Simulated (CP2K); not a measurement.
**NEXAFS of formylacetonitrile from linear-response TDDFT**

Wanted: line positions and strengths at the O K and N K edges of formylacetonitrile.

Main program and level: CP2K 2026.2; linear-response TDDFT with core-valence separation, all-electron GAPW.

This is a report of a sequence of runs, with most program output left out.

### Step 1. Starting point

Bond lengths: N1–C2 1.160 Å, C2–C3 1.460 Å, C3–C4 1.499 Å, C4–O5 1.228 Å, C3–H6 1.094 Å, C3–H7 1.094 Å, C4–H8 1.104 Å. Angles: N1–C2–C3 178.9°, C2–C3–C4 109.5°, C2–C3–H6 110.9°, C2–C3–H7 110.6°, C4–C3–H6 109.2°, C4–C3–H7 108.0°, H6–C3–H7 108.6°, C3–C4–O5 123.1°, C3–C4–H8 116.3°, O5–C4–H8 120.4°.

### Step 2. Geometry

The start structure is a rough guess, built from the bonding pattern.

The input, run.inp:

```
&GLOBAL
  PROJECT mol
  RUN_TYPE GEO_OPT
  PRINT_LEVEL LOW
  PREFERRED_DIAG_LIBRARY SCALAPACK
&END GLOBAL
&MOTION
  &GEO_OPT
    OPTIMIZER BFGS
    MAX_ITER 60
    MAX_FORCE 6.0E-4
    MAX_DR 6.0E-3
    RMS_DR 3.0E-3
  &END GEO_OPT
&END MOTION
&FORCE_EVAL
  &DFT
    BASIS_SET_FILE_NAME BASIS_MOLOPT_UZH
    POTENTIAL_FILE_NAME POTENTIAL_UZH
    CHARGE 0
    &MGRID
      CUTOFF 320
      REL_CUTOFF 40
    &END MGRID
    &SCF
      EPS_SCF 1.0E-6
      MAX_SCF 60
    &END SCF
    &XC
      &XC_FUNCTIONAL PBE
      &END XC_FUNCTIONAL
    &END XC
  &END DFT
  &SUBSYS
    &CELL
      ABC 11 11 11
      PERIODIC XYZ
    &END CELL
    &TOPOLOGY
      &CENTER_COORDINATES
      &END CENTER_COORDINATES
    &END TOPOLOGY
    &COORD
      N     2.232700   -0.245700   -1.119700
      C     1.310900   -0.265400   -0.415700
      C     0.137500   -0.304700    0.451900
      C    -0.971300    0.490200   -0.168800
      O    -1.678300    1.266600    0.468300
      H     0.367500    0.108200    1.438700
      H    -0.214000   -1.333200    0.577800
      H    -1.185100    0.284000   -1.232600
    &END COORD
    &KIND N
      BASIS_SET TZV2P-MOLOPT-PBE-GTH-q5
      POTENTIAL GTH-PBE-q5
    &END KIND
    &KIND C
      BASIS_SET TZV2P-MOLOPT-PBE-GTH-q4
      POTENTIAL GTH-PBE-q4
    &END KIND
    &KIND O
      BASIS_SET TZV2P-MOLOPT-PBE-GTH-q6
      POTENTIAL GTH-PBE-q6
    &END KIND
    &KIND H
      BASIS_SET TZV2P-MOLOPT-PBE-GTH-q1
      POTENTIAL GTH-PBE-q1
    &END KIND
  &END SUBSYS
&END FORCE_EVAL
```

The run is started by

```
OMP_NUM_THREADS=2 cp2k.psmp -i run.inp -o run.out
```

Elapsed: 2.6 min, on 2 threads of Arm Neoverse V1, shared host; peak memory 0.73 GiB; 4.3 min of CPU time.

The optimisation converged. Bond lengths (Å): N1–C2 1.164, C2–C3 1.455, C3–C4 1.538, C4–O5 1.212, C–H 1.098 to 1.115.

### Step 3. O K edge, PBEh(45%), aug-cc-pVDZ

One atom of each bonding pattern is excited: O5 (bonded to C).

The input, run.inp:

```
&GLOBAL
  PROJECT mol
  RUN_TYPE ENERGY
  PRINT_LEVEL LOW
  PREFERRED_DIAG_LIBRARY SCALAPACK
&END GLOBAL
&FORCE_EVAL
  &DFT
    BASIS_SET_FILE_NAME EMSL_BASIS_SETS
    POTENTIAL_FILE_NAME POTENTIAL
    AUTO_BASIS RI_XAS MEDIUM
    CHARGE 0
    &MGRID
      CUTOFF 300
      REL_CUTOFF 50
      NGRIDS 5
    &END MGRID
    &QS
      METHOD GAPW
    &END QS
    &POISSON
      PERIODIC NONE
      PSOLVER WAVELET
    &END POISSON
    &SCF
      SCF_GUESS ATOMIC
      EPS_SCF 1.0E-07
      MAX_SCF 60
    &END SCF
    &XC
      &XC_FUNCTIONAL
        &HYB_GGA_XC_PBEH
          _BETA 0.45
        &END HYB_GGA_XC_PBEH
      &END XC_FUNCTIONAL
      &HF
        FRACTION 0.45
        &MEMORY
          MAX_MEMORY 4800
        &END MEMORY
      &END HF
    &END XC
    &XAS_TDP
      &DONOR_STATES
        DEFINE_EXCITED BY_INDEX
        ATOM_LIST 5
        STATE_TYPES 1s
        N_SEARCH 5
        LOCALIZE
      &END DONOR_STATES
      TAMM_DANCOFF T
      N_EXCITED 30
      GRID O 150 200
      &KERNEL
        RI_REGION 3
        &XC_FUNCTIONAL
          &HYB_GGA_XC_PBEH
            _BETA 0.45
          &END HYB_GGA_XC_PBEH
        &END XC_FUNCTIONAL
        &EXACT_EXCHANGE
          FRACTION 0.45
        &END EXACT_EXCHANGE
      &END KERNEL
    &END XAS_TDP
    &LOCALIZE
    &END LOCALIZE
  &END DFT
  &SUBSYS
    &CELL
      ABC 12 12 12
      PERIODIC NONE
    &END CELL
    &TOPOLOGY
      &CENTER_COORDINATES
      &END CENTER_COORDINATES
    &END TOPOLOGY
    &COORD
      N     2.199263   -0.207351   -1.172934
      C     1.316357   -0.281251   -0.418691
      C     0.157210   -0.305005    0.460094
      C    -1.007261    0.487479   -0.156254
      O    -1.677917    1.267164    0.484327
      H     0.394382    0.099163    1.452928
      H    -0.180968   -1.347914    0.586042
      H    -1.201065    0.287716   -1.235512
    &END COORD
    &KIND N
      BASIS_SET aug-cc-pVDZ
      POTENTIAL ALL
    &END KIND
    &KIND C
      BASIS_SET aug-cc-pVDZ
      POTENTIAL ALL
    &END KIND
    &KIND O
      BASIS_SET aug-cc-pVDZ
      POTENTIAL ALL
    &END KIND
    &KIND H
      BASIS_SET aug-cc-pVDZ
      POTENTIAL ALL
    &END KIND
  &END SUBSYS
&END FORCE_EVAL
```

It took 51 s on 2 threads; peak memory 1.3 GiB; 85 s of CPU time.

142 basis functions. The leading line of an atom is its first one with 35 % of the strongest within 2.5 eV of its lowest line over the strength cut. The first lines with a strength over 0.0015, states within 0.01 eV together:

```
            atom  energy (eV)  states  strength, one atom
O5 (bonded to C)       526.38       1              0.0476
                       532.87       1              0.0046
                       533.22       1              0.0026
                       534.56       1              0.0038
                       534.96       1              0.0017
                       535.09       1              0.0018
                       535.88       1              0.0031
```

On this uncorrected scale the thresholds (GW2X ionisation energy less its shift, from the run below) lie at O5 534.1 eV; lines above them are discretised continuum.

Broadened with Gaussians of full width 0.5 eV, alike atoms added (oscillator strength per eV; rows of zeros left out):

```
E (eV)    sum
525.75  0.001
526.00  0.019
526.25  0.074
526.50  0.075
526.75  0.019
527.00  0.001
532.00  0.001
532.25  0.002
532.50  0.003
532.75  0.009
533.00  0.012
533.25  0.007
533.50  0.003
533.75  0.001
534.00  0.001
534.25  0.004
534.50  0.009
534.75  0.009
535.00  0.008
535.25  0.005
535.50  0.004
535.75  0.006
536.00  0.009
536.25  0.013
536.50  0.014
536.75  0.010
537.00  0.009
537.25  0.007
537.50  0.008
537.75  0.007
538.00  0.011
538.25  0.021
538.50  0.014
538.75  0.006
539.00  0.006
539.25  0.004
539.50  0.001
539.75  0.001
540.00  0.006
```

### Step 4. GW2X correction, O K edge

Changed: GW2X switched on. The orbitals of the earlier run with this functional and basis are copied in, so most of the SCF is skipped.

Changes to run.inp since step 3:

```diff
@@ -25,3 +25,3 @@
     &SCF
-      SCF_GUESS ATOMIC
+      SCF_GUESS RESTART
       EPS_SCF 1.0E-07
@@ -64,2 +64,4 @@
       &END KERNEL
+      &GW2X
+      &END GW2X
     &END XAS_TDP
```

The job ended after 15 s (2 threads; peak memory 1.3 GiB; 24 s of CPU time).

The closing ENERGY line (-244.660 Ha) differs from the SCF total energy (-245.819 Ha); it is printed after the GW2X step and isn't used here.

Against PBEh(45%) in aug-cc-pVDZ, the leading line moves by +5.09 eV, to 531.47 eV.

```
atom  GW2X shift (eV)  core ionisation energy (eV)  leading line (eV)  term value (eV)
  O5             5.09                       539.23             531.47             7.76
```

### Step 5. N K edge, PBEh(45%), aug-cc-pVDZ

One atom of each bonding pattern is excited: N1 (bonded to C).

Changes to run.inp since step 4:

```diff
@@ -45,3 +45,3 @@
         DEFINE_EXCITED BY_INDEX
-        ATOM_LIST 5
+        ATOM_LIST 1
         STATE_TYPES 1s
@@ -52,3 +52,3 @@
       N_EXCITED 30
-      GRID O 150 200
+      GRID N 150 200
       &KERNEL
@@ -64,4 +64,2 @@
       &END KERNEL
-      &GW2X
-      &END GW2X
     &END XAS_TDP
```

Elapsed: 14 s, on 2 threads; peak memory 1.3 GiB; 23 s of CPU time.

142 basis functions. The leading line of an atom is its first one with 35 % of the strongest within 2.5 eV of its lowest line over the strength cut. The first lines with a strength over 0.0015, states within 0.01 eV together:

```
            atom  energy (eV)  states  strength, one atom
N1 (bonded to C)       395.55       1              0.0544
                       395.83       1              0.0546
                       401.62       1              0.0048
                       401.81       1              0.0041
                       401.99       1              0.0021
                       402.17       1              0.0018
                       403.85       1              0.0028
```

On this uncorrected scale the thresholds (GW2X ionisation energy less its shift, from the run below) lie at N1 401.2 eV; lines above them are discretised continuum.

Broadened with Gaussians of full width 0.5 eV, alike atoms added (oscillator strength per eV; rows of zeros left out):

```
E (eV)    sum
395.00  0.004
395.25  0.040
395.50  0.130
395.75  0.161
396.00  0.086
396.25  0.015
396.50  0.001
398.50  0.002
398.75  0.003
399.00  0.001
399.25  0.001
399.50  0.001
400.00  0.001
400.25  0.002
400.50  0.003
400.75  0.002
401.00  0.001
401.25  0.003
401.50  0.012
401.75  0.019
402.00  0.014
402.25  0.006
402.50  0.002
402.75  0.002
403.00  0.004
403.25  0.005
403.50  0.005
403.75  0.007
404.00  0.014
404.25  0.019
404.50  0.012
404.75  0.008
405.00  0.009
405.25  0.005
405.50  0.002
405.75  0.002
406.00  0.005
406.25  0.006
406.50  0.004
406.75  0.003
407.00  0.005
407.25  0.012
```

### Step 6. GW2X correction, N K edge

Changed: GW2X switched on. The orbitals of the earlier run with this functional and basis are copied in, so most of the SCF is skipped.

Changes to run.inp since step 5:

```diff
@@ -64,2 +64,4 @@
       &END KERNEL
+      &GW2X
+      &END GW2X
     &END XAS_TDP
```

Wall time 15 s (2 threads); peak memory 1.3 GiB; 25 s of CPU time.

The closing ENERGY line (-244.660 Ha) differs from the SCF total energy (-245.819 Ha); it is printed after the GW2X step and isn't used here.

Against PBEh(45%) in aug-cc-pVDZ, the leading line moves by +5.54 eV, to 401.09 eV.

```
atom  GW2X shift (eV)  core ionisation energy (eV)  leading line (eV)  term value (eV)
  N1             5.54                       406.75             401.09             5.66
```

### Step 7. Another functional, O K edge

Changed: functional from PBEh(45%) to BHandHLYP.

Changes to run.inp since step 3:

```diff
@@ -31,8 +31,7 @@
       &XC_FUNCTIONAL
-        &HYB_GGA_XC_PBEH
-          _BETA 0.45
-        &END HYB_GGA_XC_PBEH
+        &HYB_GGA_XC_BHANDHLYP
+        &END HYB_GGA_XC_BHANDHLYP
       &END XC_FUNCTIONAL
       &HF
-        FRACTION 0.45
+        FRACTION 0.5
         &MEMORY
@@ -56,8 +55,7 @@
         &XC_FUNCTIONAL
-          &HYB_GGA_XC_PBEH
-            _BETA 0.45
-          &END HYB_GGA_XC_PBEH
+          &HYB_GGA_XC_BHANDHLYP
+          &END HYB_GGA_XC_BHANDHLYP
         &END XC_FUNCTIONAL
         &EXACT_EXCHANGE
-          FRACTION 0.45
+          FRACTION 0.5
         &END EXACT_EXCHANGE
```

Wall time 48 s (2 threads); peak memory 1.3 GiB.

Against PBEh(45%) in aug-cc-pVDZ, the leading line moves by +2.59 eV, to 528.97 eV; the strength of O5's goes from 0.0476 to 0.0497. The next line of O5 over the strength cut lies 6.78 eV higher, against 6.49.

### Step 8. Another functional, N K edge

Changed: functional from PBEh(45%) to BHandHLYP. The orbitals of the earlier run with this functional and basis are copied in, so most of the SCF is skipped.

Changes to run.inp since step 5:

```diff
@@ -31,8 +31,7 @@
       &XC_FUNCTIONAL
-        &HYB_GGA_XC_PBEH
-          _BETA 0.45
-        &END HYB_GGA_XC_PBEH
+        &HYB_GGA_XC_BHANDHLYP
+        &END HYB_GGA_XC_BHANDHLYP
       &END XC_FUNCTIONAL
       &HF
-        FRACTION 0.45
+        FRACTION 0.5
         &MEMORY
@@ -56,8 +55,7 @@
         &XC_FUNCTIONAL
-          &HYB_GGA_XC_PBEH
-            _BETA 0.45
-          &END HYB_GGA_XC_PBEH
+          &HYB_GGA_XC_BHANDHLYP
+          &END HYB_GGA_XC_BHANDHLYP
         &END XC_FUNCTIONAL
         &EXACT_EXCHANGE
-          FRACTION 0.45
+          FRACTION 0.5
         &END EXACT_EXCHANGE
```

Run time: 16 s. Hardware: 2 threads; peak memory 1.3 GiB; 26 s of CPU time.

Against PBEh(45%) in aug-cc-pVDZ, the leading line moves by +2.05 eV, to 397.60 eV. The next line of N1 over the strength cut lies 0.08 eV higher, against 0.28.

### Step 9. Another basis, O K edge

Changed: basis from aug-cc-pVDZ to 6-31G*.

Changes to run.inp since step 3:

```diff
@@ -88,3 +88,3 @@
     &KIND N
-      BASIS_SET aug-cc-pVDZ
+      BASIS_SET 6-31G*
       POTENTIAL ALL
@@ -92,3 +92,3 @@
     &KIND C
-      BASIS_SET aug-cc-pVDZ
+      BASIS_SET 6-31G*
       POTENTIAL ALL
@@ -96,3 +96,3 @@
     &KIND O
-      BASIS_SET aug-cc-pVDZ
+      BASIS_SET 6-31G*
       POTENTIAL ALL
@@ -100,3 +100,3 @@
     &KIND H
-      BASIS_SET aug-cc-pVDZ
+      BASIS_SET 6-31G*
       POTENTIAL ALL
```

It took 30 s on 2 threads; peak memory 1 GiB; 46 s of CPU time.

Against PBEh(45%) in aug-cc-pVDZ, the leading line moves by -0.02 eV, to 526.36 eV. The next line of O5 over the strength cut lies 6.79 eV higher, against 6.49.

```
            atom  energy (eV)  states  strength, one atom
O5 (bonded to C)       526.36       1              0.0476
                       533.15       1              0.0054
                       534.92       1              0.0047
                       535.99       1              0.0123
```

### Step 10. GW2X on another functional, N K edge

Changed: functional from PBEh(45%) to BHandHLYP and GW2X switched on. The orbitals of the earlier run with this functional and basis are copied in, so most of the SCF is skipped.

Changes to run.inp since step 5:

```diff
@@ -31,8 +31,7 @@
       &XC_FUNCTIONAL
-        &HYB_GGA_XC_PBEH
-          _BETA 0.45
-        &END HYB_GGA_XC_PBEH
+        &HYB_GGA_XC_BHANDHLYP
+        &END HYB_GGA_XC_BHANDHLYP
       &END XC_FUNCTIONAL
       &HF
-        FRACTION 0.45
+        FRACTION 0.5
         &MEMORY
@@ -56,10 +55,11 @@
         &XC_FUNCTIONAL
-          &HYB_GGA_XC_PBEH
-            _BETA 0.45
-          &END HYB_GGA_XC_PBEH
+          &HYB_GGA_XC_BHANDHLYP
+          &END HYB_GGA_XC_BHANDHLYP
         &END XC_FUNCTIONAL
         &EXACT_EXCHANGE
-          FRACTION 0.45
+          FRACTION 0.5
         &END EXACT_EXCHANGE
       &END KERNEL
+      &GW2X
+      &END GW2X
     &END XAS_TDP
```

It took 17 s on 2 threads; peak memory 1.3 GiB; 28 s of CPU time.

The closing ENERGY line (-244.660 Ha) differs from the SCF total energy (-245.953 Ha); it is printed after the GW2X step and isn't used here.

Against PBEh(45%) in aug-cc-pVDZ, the leading line moves by +4.71 eV, to 400.26 eV. The next line of N1 over the strength cut lies 0.09 eV higher, against 0.28.

```
atom  GW2X shift (eV)  core ionisation energy (eV)  leading line (eV)  term value (eV)
  N1             2.66                       406.64             400.26             6.38
```

### Step 11. Full TDDFT, O K edge

Changed: the Tamm–Dancoff approximation dropped. The orbitals of the earlier run with this functional and basis are copied in, so most of the SCF is skipped.

Changes to run.inp since step 3:

```diff
@@ -25,3 +25,3 @@
     &SCF
-      SCF_GUESS ATOMIC
+      SCF_GUESS RESTART
       EPS_SCF 1.0E-07
@@ -50,3 +50,3 @@
       &END DONOR_STATES
-      TAMM_DANCOFF T
+      TAMM_DANCOFF F
       N_EXCITED 30
```

Elapsed: 14 s, on 2 threads; peak memory 1.3 GiB; 23 s of CPU time.

Against PBEh(45%) in aug-cc-pVDZ, the leading lines stay where they were.

### Step 12. The O K edge level by level

```
           level  exact exchange (%)  O5 (eV)
       PBEh(45%)                  45   526.38
       BHandHLYP                  50   528.97
PBEh(45%) + GW2X                  45   531.47
```

Leading lines.

### Step 13. The N K edge level by level

```
           level  exact exchange (%)  N1 (eV)
       PBEh(45%)                  45   395.55
       BHandHLYP                  50   397.60
PBEh(45%) + GW2X                  45   401.09
BHandHLYP + GW2X                  50   400.26
```

Leading lines.

### Step 14. Results

| Item | Value |
| --- | --- |
| O 1s ionisation energy, PBEh(45%) + GW2X | O5 539.23 eV |
| N 1s ionisation energy, PBEh(45%) + GW2X | N1 406.75 eV |
| O K edge, leading lines, PBEh(45%) + GW2X | O5 531.47 eV |
| N K edge, leading lines, PBEh(45%) + GW2X | N1 401.09 eV |

What this shows: At the O K edge the leading line of O5 moves from 526.4 eV (PBEh(45%)) to 529.0 eV (BHandHLYP); with GW2X it lies at 531.5 eV (PBEh(45%)). With GW2X the ionisation energy of N1 follows the functional less (406.75 and 406.64 eV) than the term value does (5.66 and 6.38 eV). At the N K edge the leading line of N1 moves from 395.6 eV (PBEh(45%)) to 397.6 eV (BHandHLYP); with GW2X it lies at 401.1 eV (PBEh(45%)) and 400.3 eV (BHandHLYP). Lines are vertical, at one geometry, with no vibrational structure. GW2X ionisation energies and lines can be off by 1 to 2 eV either way, and a good line position may hide errors that cancel. These values hold no scalar relativity, about 0.4 eV for O 1s. Rydberg lines, and the discretised continuum above threshold, depend on the basis and the box.

[Logs are printed without paths, hosts, clocks, repeated set-up lines and the standing remarks that a program may print on its own settings, such as how far it seeks lower states.]

[Hosts, paths, dates, database ids (printed as entryN), source tags and the programs' standing remarks are cut or masked in the printed files.]
